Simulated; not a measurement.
Records of electronic-structure calculations.

## Angle-resolved view of the (001) face of hcp Ru (7-atom slab)

The cell holds 7 atoms: 7 Ru. Its edges and angles: a = 2.706 Å, b = 2.706 Å, c = 26.843 Å, α = 90.0°, β = 90.0°, γ = 60.0°. It derives from Ru. How the cell was made: stoichiometric; both faces alike; layers: 7.; then relaxed. Regions: L1, 1 atom (1 Ru); L2, 1 atom (1 Ru); L3, 1 atom (1 Ru); mid, 1 atom (1 Ru); rest, 3 atoms (3 Ru). Vacuum lies along c.

```xyz
7
Lattice="2.7060 0.0000 0.0000 1.3530 2.3435 0.0000 0.0000 0.0000 26.8427" Properties=species:S:1:pos:R:3
Ru    0.0000    0.0000   19.7172
Ru    2.7060    1.5623   17.6763
Ru    0.0000    0.0000   15.5618
Ru    2.7060    1.5623   13.4213
Ru    0.0000    0.0000   11.2809
Ru    2.7060    1.5623    9.1664
Ru    0.0000    0.0000    7.1255
```

| Item | Value |
| --- | --- |
| method | DFT, PBEsol, plane-wave PAW, scalar-relativistic; PAW set soft_1 |
| program | unnamed code |
| settings of one run | cutoff 420 eV, 18×18×1 k-mesh, Fermi-Dirac occupations, smearing width 0.05 eV, photon energies (21.2, 100, 1486.7, 5950, 9251.7) eV, gaussian fwhm 0.15 eV, lorentzian fwhm at zero 0.05 eV, lorentzian slope 0.08 eV per eV, sample temperature 300 K, light unpolarised, analyser angle 45 deg from the beam (unpolarised) or the polarisation (linear), emission gaussian fwhm 0.2 eV, emission angle 75 deg from the normal, DOS method Gaussian, spectral half width 0.05 eV, supercell matrix ([1, 0, 0], [0, 1, 0], [0, 0, 1]), primitive lattice ([2.706, 0.0, 0.0], [1.353, 2.343465, 0.0], [0.0, 0.0, 26.842676]) Å, paw, PAW set soft 1 |
| cost | 2 runs, 1.7 min in all on 4 threads of Intel Xeon at 2.50GHz (Skylake/Cascade Lake), shared host (the runs of this entry) |
| notes | The program’s warnings: xc potential rough in thin density. |
| work function | 5.13 eV |
| states held at the top | -2.19 eV at K (50 % on each face); -2.19 eV at K (50 % on each face); -2.22 eV at K (47 % on each face) |
| Ru 4d centre of the filled part above −10 eV, from the plotted curve, layer 1 | -2.63 eV |
| Ru 4d centre of the filled part above −10 eV, from the plotted curve, middle | -3.08 eV |
| Ru 4d centre of the filled part above −10 eV, from the plotted curve, layer 3 | -3.15 eV |

The Fermi level of the (001) face of hcp Ru (7-atom slab) lies 5.13 eV below the vacuum. 3 levels of weight over 0.3 between −3.0 and 0.5 eV at the labelled points keep to the outer layers (over 36 % in the top region, under 6 % in the middle), as surface states do (in so thin a slab a quantum-well level with a node in the middle can look the same); of these the nearest to the zero is at -2.19 eV (K).

[Logs are printed without paths, hosts, clocks, repeated set-up lines and the standing remarks that a program may print on its own settings, such as how far it seeks lower states.]

[Hosts, paths, dates, database ids (printed as entryN), source tags and the programs' standing remarks are cut or masked in the printed files.]

[Maps of the electrostatic potential energy from the program leave out the sawtooth potential of an applied field or a dipole correction, so their vacuum need not be flat; work functions include it.]
